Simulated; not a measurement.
## Random rock-salt alloy of NbC and TiC (64 atoms): a short ab initio trajectory

How do the atoms of random rock-salt alloy of NbC and TiC (64 atoms) move, and what local order do they keep?

Method: Kohn-Sham DFT, PBE, PAW (set soft_2), plane waves.

### 1. Starting point

The cell holds 64 atoms: 20 Nb, 32 C and 12 Ti. Its edges and angles: a = 8.834 Å, b = 8.834 Å, c = 8.834 Å, α = 90.0°, β = 90.0°, γ = 90.0°. It derives from NbC (rock-salt) and TiC, repeated 2×2×2. Rock-salt NbC, 2 x 2 x 2 conventional cells, 12 of 32 Nb sites given to Ti at random (x = 0.375), lattice by Vegard's rule (a = 4.417 Å); not relaxed, displaced by a Gaussian of 0.02 Å.

Before any run, some limits are plain. The host structure and its lattice constant were typed by rule, without a check against the phase diagram.

### 2. Dynamics started at 900 K

A Langevin thermostat couples each atom to a heat bath, at the price of damped dynamics. The time step is 1.0 fs.

input.yaml reads:

```yaml
crystal:
  lattice:
    - [8.8336, 0.0, 0.0]
    - [0.0, 8.8336, 0.0]
    - [0.0, 0.0, 8.8336]
  atoms:
    - { symbol: Nb, position: [0.00199, 0.99924, 0.00135] }
    - { symbol: C, position: [0.25231, 0.00284, 0.999] }
    - { symbol: Nb, position: [0.99948, 0.25152, 0.2509] }
    - { symbol: C, position: [0.25247, 0.25115, 0.25301] }
    - { symbol: Nb, position: [0.24844, 0.00361, 0.24897] }
    - { symbol: C, position: [0.00267, 0.00276, 0.24676] }
    - { symbol: Nb, position: [0.24731, 0.2541, 0.99803] }
    - { symbol: C, position: [0.00019, 0.25347, 0.99863] }
    - { symbol: Nb, position: [0.99906, 0.99993, 0.49986] }
    - { symbol: C, position: [0.25243, 0.00218, 0.49772] }
    - { symbol: Nb, position: [0.99944, 0.2538, 0.75142] }
    - { symbol: C, position: [0.25123, 0.25203, 0.75189] }
    - { symbol: Ti, position: [0.25189, 0.99709, 0.75044] }
    - { symbol: C, position: [0.99955, 0.00443, 0.7492] }
    - { symbol: Nb, position: [0.25131, 0.25077, 0.49707] }
    - { symbol: C, position: [0.99953, 0.24403, 0.49992] }
    - { symbol: Nb, position: [0.00309, 0.50025, 0.99634] }
    - { symbol: C, position: [0.25133, 0.49901, 0.99666] }
    - { symbol: Nb, position: [0.99523, 0.7529, 0.24904] }
    - { symbol: C, position: [0.24918, 0.74921, 0.25142] }
    - { symbol: Nb, position: [0.25228, 0.50181, 0.249] }
    - { symbol: C, position: [0.00187, 0.50387, 0.25168] }
    - { symbol: Nb, position: [0.25088, 0.75171, 0.99921] }
    - { symbol: C, position: [0.00201, 0.74946, 0.99929] }
    - { symbol: Nb, position: [0.00416, 0.49871, 0.50005] }
    - { symbol: C, position: [0.2457, 0.49909, 0.49899] }
    - { symbol: Ti, position: [0.00393, 0.75317, 0.7473] }
    - { symbol: C, position: [0.24862, 0.75022, 0.7483] }
    - { symbol: Ti, position: [0.24831, 0.50049, 0.7483] }
    - { symbol: C, position: [0.00462, 0.50143, 0.74444] }
    - { symbol: Nb, position: [0.25009, 0.75053, 0.50082] }
    - { symbol: C, position: [0.99634, 0.75156, 0.50041] }
    - { symbol: Ti, position: [0.50318, 0.9972, 0.9997] }
    - { symbol: C, position: [0.75081, 0.99704, 0.99743] }
    - { symbol: Ti, position: [0.50092, 0.24539, 0.2496] }
    - { symbol: C, position: [0.74711, 0.24813, 0.25008] }
    - { symbol: Nb, position: [0.74714, 0.00106, 0.24906] }
    - { symbol: C, position: [0.49752, 0.00294, 0.24782] }
    - { symbol: Nb, position: [0.75158, 0.24957, 0.99908] }
    - { symbol: C, position: [0.49923, 0.24514, 0.0016] }
    - { symbol: Ti, position: [0.49969, 0.00136, 0.49722] }
    - { symbol: C, position: [0.74892, 0.0027, 0.50029] }
    - { symbol: Nb, position: [0.49856, 0.25025, 0.74978] }
    - { symbol: C, position: [0.74453, 0.25146, 0.75067] }
    - { symbol: Nb, position: [0.7516, 0.0007, 0.74797] }
    - { symbol: C, position: [0.50092, 0.9973, 0.75154] }
    - { symbol: Ti, position: [0.74943, 0.247, 0.50073] }
    - { symbol: C, position: [0.49981, 0.25285, 0.49832] }
    - { symbol: Nb, position: [0.50257, 0.50026, 0.00277] }
    - { symbol: C, position: [0.74798, 0.50167, 0.00037] }
    - { symbol: Ti, position: [0.50015, 0.74808, 0.2502] }
    - { symbol: C, position: [0.7504, 0.75164, 0.25296] }
    - { symbol: Ti, position: [0.75194, 0.49919, 0.25096] }
    - { symbol: C, position: [0.50393, 0.49547, 0.24802] }
    - { symbol: Ti, position: [0.75155, 0.74901, 0.00251] }
    - { symbol: C, position: [0.49746, 0.7464, 0.00221] }
    - { symbol: Nb, position: [0.49882, 0.50006, 0.49943] }
    - { symbol: C, position: [0.74934, 0.50038, 0.5042] }
    - { symbol: Ti, position: [0.4967, 0.74877, 0.75087] }
    - { symbol: C, position: [0.75345, 0.74982, 0.75156] }
    - { symbol: Ti, position: [0.75098, 0.49884, 0.75094] }
    - { symbol: C, position: [0.50068, 0.50038, 0.749] }
    - { symbol: Nb, position: [0.74997, 0.75794, 0.49974] }
    - { symbol: C, position: [0.50022, 0.74924, 0.50379] }
kpoints:
  mp_grid: { grid: [1, 1, 1] }
hamiltonian:
  xc: pbe
scf:
  occupations: { method: gaussian, width: 0.05 }
output:
  forces: true
md:
  timestep: 1.0
  n_steps: 57
  ensemble: nvt_langevin
  temperature: 900
  initial_velocities: maxwell_boltzmann
  seed: 2555
```

The run is started by

```console
dft run input.yaml --threads 8 --pin off --max-ram 15872MiB --backend cpu --events-out ev --progress --plain --runs-dir out
```

Numbers of over 12 decimals in the logs are rounded to 6 here.

What it wrote:

```text
Warning: md: disabling space-group detection — thermal motion breaks the input geometry's symmetry, so no spatial operation reduces the k-mesh or symmetrises the density; time reversal is kept, so that k and −k are solved as one point where they differ and the mesh holds both, and exact exchange and, on two spinor components, a DFT+U term hold to it where the run has them: [...]
Engine: dft, aarch64-unknown-linux-gnu
Pseudopotentials: kind: paw
Pseudopotential: Nb, paw, valence charge 13, recommended cutoff 420 eV (normal), Nb.paw
Pseudopotential: C, paw, valence charge 4, recommended cutoff 420 eV (normal), C.paw
Pseudopotential: Ti, paw, valence charge 12, recommended cutoff 420 eV (normal), Ti.paw
Functional definition: PBE
  parameter kappa = 0.804
  parameter beta = 0.066725
  exchange = pbe_x(kappa = kappa, mu = beta*pi^2/3)
  correlation = pbe_c(beta = beta)
Crystal: 64 atoms, lattice volume = 689.308 Å³
Basis set: ecut = 420 eV, 13397 PW (Γ), exchange–correlation on 120×120×120 points (8 copies of the dense FFT grid, shifted against one another)
Bands: 330, of which v1, the nominal top of the filled ones, is band 266 counted from 1 (265 counted from 0)
Symmetry: 1 space group operations
k-points: 1
Non-local potential: Nb, projectors of the file, l = 0: 3, l = 1: 2, l = 2: 2, l = 3: 1
Non-local potential: C, projectors of the file, l = 0: 2, l = 1: 2, l = 2: 1
Non-local potential: Ti, projectors of the file, l = 0: 3, l = 1: 2, l = 2: 3, l = 3: 1
PAW form: soft (Blöchl's): semilocal exchange-correlation on the pseudo side does not see the compensation charge
PAW one-centre angular grid: Nb, 590 points (default); XC on 64 Gauss nodes
PAW one-centre angular grid: C, 110 points (default); XC on 64 Gauss nodes
PAW one-centre angular grid: Ti, 590 points (default); XC on 64 Gauss nodes
Initial density: superposition of atomic densities (neutral atoms: chi_scale 0, normalization atom), corrected by the library's trained network
Initial wavefunctions: pseudopotential atomic-orbital guess
Functional: x = pbe(κ = 0.804, μ = 0.219515), c = pbe(β = 0.066725)
SCF iter   1: F=—  HF=-129113.239533 eV  |F-HF|=—  |Δ(HF+E_count)|=         —  Δρ=1.29e-2  dr2=1.27e0  ethr=1.77e-3  ⟨swp⟩=4.0  Hψ=1190  notcnv=0  defer=11
preconditioner: auto → Resta (q_TF=auto, 2.613 Å⁻¹)  ε∞=11.4  [insulator: Δε(μ)=0.852 eV  Ē_g=7.303 eV  σ=0.050 eV  W_gap=0.61  n_scr=202 (ndim 8)  ℏωp=23.5 eV  f_vac=0.000  D(μ)=61.09/eV (n_scr^D=738)  ε∞_Penn≈11.4]
SCF iter   2: F=—  HF=-129113.072646 eV  |F-HF|=—  |Δ(HF+E_count)|=   1.67e-1  Δρ=6.80e-3  dr2=3.03e-1  ethr=2.38e-4  ⟨swp⟩=2.0  Hψ=472  notcnv=0  defer=57
SCF iter   3: F=—  HF=-129113.031152 eV  |F-HF|=—  |Δ(HF+E_count)|=   4.15e-2  Δρ=1.27e-3  dr2=8.92e-3  ethr=5.69e-5  ⟨swp⟩=2.0  Hψ=365  notcnv=0  defer=57
SCF iter   4: F=—  HF=-129113.030306 eV  |F-HF|=—  |Δ(HF+E_count)|=   8.46e-4  Δρ=2.34e-4  dr2=2.95e-4  ethr=1.68e-6  ⟨swp⟩=2.0  Hψ=365  notcnv=0  defer=57
SCF iter   5: F=—  HF=-129113.030306 eV  |F-HF|=—  |Δ(HF+E_count)|=   8.56e-8  Δρ=5.04e-5  dr2=1.21e-5  ethr=5.54e-8  ⟨swp⟩=2.0  Hψ=412  notcnv=0  defer=57
SCF iter   6: F=—  HF=-129113.031855 eV  |F-HF|=—  |Δ(HF+E_count)|=   1.55e-3  Δρ=1.37e-5  dr2=7.50e-7  ethr=2.27e-9  ⟨swp⟩=2.0  Hψ=598  notcnv=0  defer=57
SCF iter   7: F=-129113.031855 eV  HF=-129113.031855 eV  |F-HF|=4.63e-9  |Δ(HF+E_count)|=   3.21e-7  Δρ=2.60e-6  dr2=3.06e-8  ethr=1.20e-11  ⟨swp⟩=4.0  Hψ=1007  notcnv=0
SCF 1 converged in 7 iterations: F = -129113.031855 eV  dr2 = 3.06e-8
  greatest PAW one-centre occupation: 0.999 electrons in one spin orbital (limit 2), on the Ti atom at site 54 (counted from 0), in its partial waves of l = 0
md step     0: t =     0.00 fs  T =   885.9 K  F+E_penalty+E_count = -129113.03185549 eV  E_kin = 7.329042 eV  (7 SCF iters)
[...]
md step     1: t =     1.00 fs  T =   887.5 K  F+E_penalty+E_count = -129113.01384222 eV  E_kin = 7.342315 eV  (6 SCF iters)
[...]
md step     2: t =     2.00 fs  T =   845.8 K  F+E_penalty+E_count = -129112.90440910 eV  E_kin = 6.997178 eV  (6 SCF iters)
md step     3: t =     3.00 fs  T =   834.5 K  F+E_penalty+E_count = -129112.71583080 eV  E_kin = 6.903467 eV  (8 SCF iters)
md step     4: t =     4.00 fs  T =   799.4 K  F+E_penalty+E_count = -129112.44808299 eV  E_kin = 6.612795 eV  (7 SCF iters)
md step     5: t =     5.00 fs  T =   748.6 K  F+E_penalty+E_count = -129112.10658432 eV  E_kin = 6.192754 eV  (6 SCF iters)
md step     6: t =     6.00 fs  T =   686.7 K  F+E_penalty+E_count = -129111.72050668 eV  E_kin = 5.680417 eV  (5 SCF iters)
md step     7: t =     7.00 fs  T =   669.5 K  F+E_penalty+E_count = -129111.30287374 eV  E_kin = 5.538905 eV  (5 SCF iters)
md step     8: t =     8.00 fs  T =   624.4 K  F+E_penalty+E_count = -129110.85967911 eV  E_kin = 5.165336 eV  (5 SCF iters)
md step     9: t =     9.00 fs  T =   579.0 K  F+E_penalty+E_count = -129110.41430899 eV  E_kin = 4.789700 eV  (5 SCF iters)
md step    10: t =    10.00 fs  T =   540.4 K  F+E_penalty+E_count = -129109.98976506 eV  E_kin = 4.470769 eV  (6 SCF iters)
md step    11: t =    11.00 fs  T =   495.1 K  F+E_penalty+E_count = -129109.59373152 eV  E_kin = 4.095899 eV  (5 SCF iters)
md step    12: t =    12.00 fs  T =   464.1 K  F+E_penalty+E_count = -129109.23951194 eV  E_kin = 3.839158 eV  (5 SCF iters)
md step    13: t =    13.00 fs  T =   419.7 K  F+E_penalty+E_count = -129108.95179593 eV  E_kin = 3.471643 eV  (5 SCF iters)
md step    14: t =    14.00 fs  T =   406.7 K  F+E_penalty+E_count = -129108.75924628 eV  E_kin = 3.364416 eV  (5 SCF iters)
md step    15: t =    15.00 fs  T =   396.0 K  F+E_penalty+E_count = -129108.65039756 eV  E_kin = 3.275746 eV  (5 SCF iters)
md step    16: t =    16.00 fs  T =   393.5 K  F+E_penalty+E_count = -129108.61334202 eV  E_kin = 3.255385 eV  (5 SCF iters)
md step    17: t =    17.00 fs  T =   399.2 K  F+E_penalty+E_count = -129108.65696829 eV  E_kin = 3.302514 eV  (5 SCF iters)
md step    18: t =    18.00 fs  T =   436.3 K  F+E_penalty+E_count = -129108.76752639 eV  E_kin = 3.609010 eV  (5 SCF iters)
md step    19: t =    19.00 fs  T =   447.9 K  F+E_penalty+E_count = -129108.92425206 eV  E_kin = 3.705304 eV  (5 SCF iters)
md step    20: t =    20.00 fs  T =   452.1 K  F+E_penalty+E_count = -129109.11990375 eV  E_kin = 3.739945 eV  (6 SCF iters)
md step    21: t =    21.00 fs  T =   485.6 K  F+E_penalty+E_count = -129109.33791590 eV  E_kin = 4.017479 eV  (5 SCF iters)
md step    22: t =    22.00 fs  T =   520.2 K  F+E_penalty+E_count = -129109.56400873 eV  E_kin = 4.303046 eV  (5 SCF iters)
md step    23: t =    23.00 fs  T =   563.1 K  F+E_penalty+E_count = -129109.80317253 eV  E_kin = 4.658677 eV  (5 SCF iters)
[...]
md step    50: t =    50.00 fs  T =   663.2 K  F+E_penalty+E_count = -129109.76861288 eV  E_kin = 5.486469 eV  (6 SCF iters)
md step    51: t =    51.00 fs  T =   683.4 K  F+E_penalty+E_count = -129109.90955410 eV  E_kin = 5.653502 eV  (5 SCF iters)
md step    52: t =    52.00 fs  T =   684.1 K  F+E_penalty+E_count = -129110.03442003 eV  E_kin = 5.659597 eV  (5 SCF iters)
md step    53: t =    53.00 fs  T =   712.6 K  F+E_penalty+E_count = -129110.14619968 eV  E_kin = 5.895406 eV  (5 SCF iters)
md step    54: t =    54.00 fs  T =   712.3 K  F+E_penalty+E_count = -129110.23683587 eV  E_kin = 5.892547 eV  (5 SCF iters)
md step    55: t =    55.00 fs  T =   747.0 K  F+E_penalty+E_count = -129110.29716522 eV  E_kin = 6.179717 eV  (5 SCF iters)
md step    56: t =    56.00 fs  T =   739.7 K  F+E_penalty+E_count = -129110.32055810 eV  E_kin = 6.119062 eV  (5 SCF iters)
[...]
md step    57: t =    57.00 fs  T =   705.9 K  F+E_penalty+E_count = -129110.30967744 eV  E_kin = 5.839965 eV  (6 SCF iters)
SCF converged after 6 iterations
Free energy (F): -129110.309677 eV
Harris-Foulkes:  -129110.309677 eV  (|F-HF|=9.34e-9)
Internal energy: -129110.305891 eV  (E = F + TS)
E sigma→0 (E₀):  -129110.307784 eV
Entropy (-TS):   -0.003787 eV (-0.059 meV/atom)
Fermi energy:    17.592890 eV
--- Per-component energies (eV) ---
  E_band       = -2000.328367
  E_kinetic    = 14058.336504
  E_local      = -23423.182255  (includes V_loc(G=0)·N_el)
  E_nonlocal   = 3247.117664
  E_hartree    = 8088.676606
  E_xc         = -6278.150795
  E_vxc        = -7709.763756  (∫ρ·V_xc dr)
  E_paw        = -77167.591442  (= ΣΔE_a)
  E_vpaw       = -4350.192267  (= ΣTr[D̂ρ^β])
  E_aug_tail   = 0.001773  (compensation charges beyond the density's cutoff)
  E_ewald      = -47635.513945
  E_smearing   = -0.003787  (= −TS)
  E_closure    = 0.000000  (closes the sum)
  Σ components = -129110.309677   (vs F -129110.309677, Δ=0.00e0)
--- Forces (eV/Å), atoms counted from 1 ---
  atom   1  Nb     0.22293327     0.60543157    -1.53419624
  atom   2  C     -0.18963380     0.31147368    -0.69867072
  atom   3  Nb     0.28897016     0.48769102     0.09108348
  atom   4  C     -0.09401097    -0.59363732     1.15972186
  atom   5  Nb     0.35431161    -0.30968929     0.41746292
  atom   6  C      0.18498956    -1.16802526     1.08687287
  atom   7  Nb     0.09223741    -0.09371364    -0.37999140
  atom   8  C      0.86679657    -0.72248153    -0.83739181
  atom   9  Nb     0.06590976    -0.31049925    -2.09077887
  atom  10  C      1.40786127    -0.38976930     0.26524603
  atom  11  Nb    -1.35123266     0.15954926    -0.04645609
  atom  12  C      0.13529374    -0.86012352    -0.48462331
  atom  13  Ti     0.35436487     0.25286457    -0.33229880
  atom  14  C      0.06359610     0.29910880     2.02838560
[...]
atom  63  Nb     0.44271861     2.37640168    -1.75698207
  atom  64  C     -0.07923411     1.34469248     0.74909519
  max |Σ_I F_I| component: 4.05e-5 eV/Å
--- MD trajectory: 57 steps, t = 0.0 → 57.0 fs ---
  final state: T = 705.9 K   F+E_penalty+E_count = -129110.30967744 eV   E_kin = 5.839965 eV
```

The job ended after 2.3 min (8 threads of Arm Neoverse V1, shared host; peak memory 1.1 GiB).

The program notes that it switched symmetry off.

The trajectory, sampled:

| time (fs) | T (K) | potential (meV/atom) |
| --- | --- | --- |
| 0.0 | 886 | 0.0 |
| 4.0 | 799 | 9.1 |
| 8.0 | 624 | 33.9 |
| 11.0 | 495 | 53.7 |
| 15.0 | 396 | 68.5 |
| 19.0 | 448 | 64.2 |
| 23.0 | 563 | 50.4 |
| 27.0 | 649 | 39.2 |
| 30.0 | 655 | 40.3 |
| 34.0 | 522 | 53.9 |
| 38.0 | 442 | 67.6 |
| 42.0 | 446 | 70.6 |
| 46.0 | 579 | 61.8 |
| 49.0 | 655 | 53.4 |
| 53.0 | 713 | 45.1 |
| 57.0 | 706 | 42.5 |

Mean square displacement from the first frame to the last: Nb 0.015 Å², C 0.013 Å², Ti 0.011 Å².

The mean square displacement by time lag:

| time lag (fs) | C (Å²) | Nb (Å²) | Ti (Å²) |
| --- | --- | --- | --- |
| 1.0 | 1.3e-4 | 1.4e-5 | 3.8e-5 |
| 2.0 | 5.0e-4 | 5.5e-5 | 1.5e-4 |
| 3.0 | 0.00111 | 1.2e-4 | 3.3e-4 |
| 4.0 | 0.00193 | 2.2e-4 | 5.8e-4 |
| 5.0 | 0.00295 | 3.4e-4 | 8.9e-4 |
| 6.0 | 0.00415 | 4.8e-4 | 0.00126 |
| 8.0 | 0.00696 | 8.4e-4 | 0.00214 |
| 9.0 | 0.00854 | 0.00106 | 0.00265 |
| 10.0 | 0.0102 | 0.00129 | 0.00319 |
| 11.0 | 0.0119 | 0.00155 | 0.00375 |
| 12.0 | 0.0136 | 0.00182 | 0.00434 |
| 13.0 | 0.0154 | 0.00211 | 0.00495 |
| 15.0 | 0.0188 | 0.00272 | 0.00619 |
| 16.0 | 0.0205 | 0.00305 | 0.00682 |
| 17.0 | 0.0221 | 0.00339 | 0.00744 |
| 18.0 | 0.0237 | 0.00373 | 0.00806 |
| 19.0 | 0.0252 | 0.00408 | 0.00866 |
| 20.0 | 0.0266 | 0.00444 | 0.00924 |
| 22.0 | 0.0292 | 0.00516 | 0.0103 |
| 23.0 | 0.0304 | 0.00552 | 0.0108 |
| 24.0 | 0.0315 | 0.00588 | 0.0113 |
| 25.0 | 0.0325 | 0.00624 | 0.0117 |
| 26.0 | 0.0333 | 0.00660 | 0.0121 |
| 27.0 | 0.0341 | 0.00695 | 0.0124 |
| 29.0 | 0.0353 | 0.00765 | 0.0130 |

Over the second half of 57 fs the temperature averages 586 K with swings of 101 K r.m.s. From first frame to last Nb has the largest mean square displacement, 0.015 Å² at the end; the farthest move is 0.21 Å. The mean temperature of 586 K lies well off the 900 K of the input, so the thermostat hasn't yet brought the run to equilibrium. The run spans 0.06 ps, too short for its means to be equilibrium values.

### 3. Local order late in the run

The g(r) is a mean over the second half; what follows it is taken at the last frame.

Density 6.79 g/cm³, 10.77 Å³ an atom.

Mean of 16 frames. g(r), total and by pair (bins of 0.2 Å):

| r (Å) | total | C-C | C-Nb | C-Ti | Nb-Nb | Nb-Ti | Ti-Ti |
| --- | --- | --- | --- | --- | --- | --- | --- |
| 1.90 | 0.05 | 0.00 | 0.06 | 0.20 | 0.00 | 0.00 | 0.00 |
| 2.10 | 2.62 | 0.00 | 4.73 | 6.08 | 0.00 | 0.00 | 0.00 |
| 2.30 | 2.46 | 0.00 | 5.42 | 4.12 | 0.00 | 0.00 | 0.00 |
| 2.50 | 0.14 | 0.00 | 0.26 | 0.30 | 0.00 | 0.00 | 0.00 |
| 2.70 | 0.00 | 0.00 | 0.00 | 0.00 | 0.00 | 0.00 | 0.00 |
| 2.90 | 0.49 | 1.12 | 0.00 | 0.00 | 0.28 | 1.34 | 0.65 |
| 3.10 | 3.79 | 7.36 | 0.00 | 0.00 | 7.64 | 8.12 | 7.15 |
| 3.30 | 1.00 | 2.06 | 0.00 | 0.00 | 2.33 | 1.45 | 2.37 |
| 3.50 | 0.05 | 0.01 | 0.07 | 0.10 | 0.00 | 0.00 | 0.00 |
| 3.70 | 0.90 | 0.00 | 1.84 | 1.75 | 0.00 | 0.00 | 0.00 |
| 3.90 | 1.32 | 0.00 | 2.65 | 2.60 | 0.00 | 0.00 | 0.00 |
| 4.10 | 0.08 | 0.02 | 0.12 | 0.22 | 0.00 | 0.00 | 0.00 |
| 4.30 | 0.58 | 1.12 | 0.00 | 0.00 | 1.17 | 1.20 | 1.29 |
| 4.50 | 0.71 | 1.45 | 0.01 | 0.00 | 1.47 | 1.37 | 1.25 |
| 4.70 | 0.37 | 0.05 | 0.62 | 0.79 | 0.04 | 0.01 | 0.20 |
| 4.90 | 2.79 | 0.00 | 5.69 | 5.42 | 0.00 | 0.00 | 0.00 |
| 5.10 | 1.11 | 0.07 | 2.08 | 2.23 | 0.13 | 0.05 | 0.24 |
| 5.30 | 1.61 | 3.21 | 0.04 | 0.01 | 3.06 | 3.35 | 2.94 |
| 5.50 | 1.82 | 3.62 | 0.00 | 0.00 | 3.73 | 3.66 | 3.46 |
| 5.70 | 0.06 | 0.14 | 0.00 | 0.00 | 0.03 | 0.13 | 0.14 |
| 5.90 | 0.00 | 0.00 | 0.00 | 0.00 | 0.02 | 0.00 | 0.00 |
| 6.10 | 0.39 | 0.80 | 0.00 | 0.00 | 0.68 | 0.93 | 0.56 |
| 6.30 | 0.92 | 1.77 | 0.04 | 0.12 | 1.56 | 2.03 | 1.36 |
| 6.50 | 1.18 | 0.06 | 2.34 | 2.16 | 0.13 | 0.08 | 0.03 |
| 6.70 | 1.69 | 0.08 | 3.29 | 3.29 | 0.02 | 0.10 | 0.22 |
| 6.90 | 1.29 | 2.38 | 0.19 | 0.29 | 2.58 | 2.19 | 1.97 |
| 7.10 | 1.10 | 1.72 | 0.41 | 0.47 | 1.58 | 1.97 | 1.82 |
| 7.30 | 1.29 | 0.04 | 2.58 | 2.47 | 0.01 | 0.05 | 0.05 |

Bonds by pair of elements; cutoffs follow the first minimum of g(r), held within bounds set by covalent radii, and pairs that aren't listed don't count as bonded:

| pair A-B | cutoff (Å) | bonds | mean length (Å) | spread (Å) | shortest (Å) | B about A | A about B |
| --- | --- | --- | --- | --- | --- | --- | --- |
| C-Nb | 2.81 | 120 | 2.22 | 0.073 | 2.01 | 3.75 | 6 |
| C-Ti | 2.77 | 72 | 2.20 | 0.084 | 2.03 | 2.25 | 6 |

How many atoms have how many bonded neighbours:

| element | mean | 6 |
| --- | --- | --- |
| C | 6 | 32 |
| Nb | 6 | 20 |
| Ti | 6 | 12 |

Bond angles, per cent of each kind in bins of 5°:

| angle (°) | C-Nb-C | Nb-C-Ti | Nb-C-Nb | C-Ti-C | Ti-C-Ti |
| --- | --- | --- | --- | --- | --- |
| 80–85 | 4.3 | 7.0 | 3.2 | 5.0 | 4.5 |
| 85–90 | 37.3 | 34.6 | 34.4 | 33.9 | 31.8 |
| 90–95 | 35.0 | 35.5 | 38.2 | 36.7 | 34.8 |
| 95–100 | 3.3 | 3.5 | 3.8 | 4.4 | 7.6 |
| 100–105 | 0.0 | 0.0 | 0.0 | 0.0 | 0.0 |
| 105–110 | 0.0 | 0.0 | 0.0 | 0.0 | 0.0 |
| 110–115 | 0.0 | 0.0 | 0.0 | 0.0 | 0.0 |
| 115–120 | 0.0 | 0.0 | 0.0 | 0.0 | 0.0 |
| 120–125 | 0.0 | 0.0 | 0.0 | 0.0 | 0.0 |
| 125–130 | 0.0 | 0.0 | 0.0 | 0.0 | 0.0 |
| 130–135 | 0.0 | 0.0 | 0.0 | 0.0 | 0.0 |
| 135–140 | 0.0 | 0.0 | 0.0 | 0.0 | 0.0 |
| 140–145 | 0.0 | 0.0 | 0.0 | 0.0 | 0.0 |
| 145–150 | 0.0 | 0.0 | 0.0 | 0.0 | 0.0 |
| 150–155 | 0.0 | 0.0 | 0.0 | 0.0 | 0.0 |
| 155–160 | 0.0 | 0.0 | 0.0 | 0.0 | 0.0 |
| 160–165 | 0.0 | 0.0 | 0.0 | 0.0 | 0.0 |
| 165–170 | 0.3 | 0.9 | 0.0 | 0.6 | 1.5 |
| 170–175 | 7.0 | 8.3 | 8.1 | 7.8 | 12.1 |
| 175–180 | 12.7 | 10.1 | 12.4 | 11.7 | 7.6 |

Bond angles (no mean is given where the spread exceeds 20°):

| angle | count | mean (°) | spread (°) |
| --- | --- | --- | --- |
| C-Nb-C | 300 | - | - |
| Nb-C-Ti | 228 | - | - |
| Nb-C-Nb | 186 | - | - |
| C-Ti-C | 180 | - | - |
| Ti-C-Ti | 66 | - | - |

For some of the pairs, g(r) has its first main peak near 3.12 Å (C-C), 2.21 Å (C-Nb), 2.18 Å (C-Ti), 3.14 Å (Nb-Nb), 3.11 Å (Nb-Ti) and 3.12 Å (Ti-Ti). Counting bonds as in the table, all C atoms have 6, all Nb atoms have 6 and all Ti atoms have 6 bonded neighbours.

[end of part 1 of 2]

[Logs are printed without paths, hosts, clocks, repeated set-up lines and the standing remarks that a program may print on its own settings, such as how far it seeks lower states.]

[Hosts, paths, dates, database ids (printed as entryN), source tags and the programs' standing remarks are cut or masked in the printed files.]
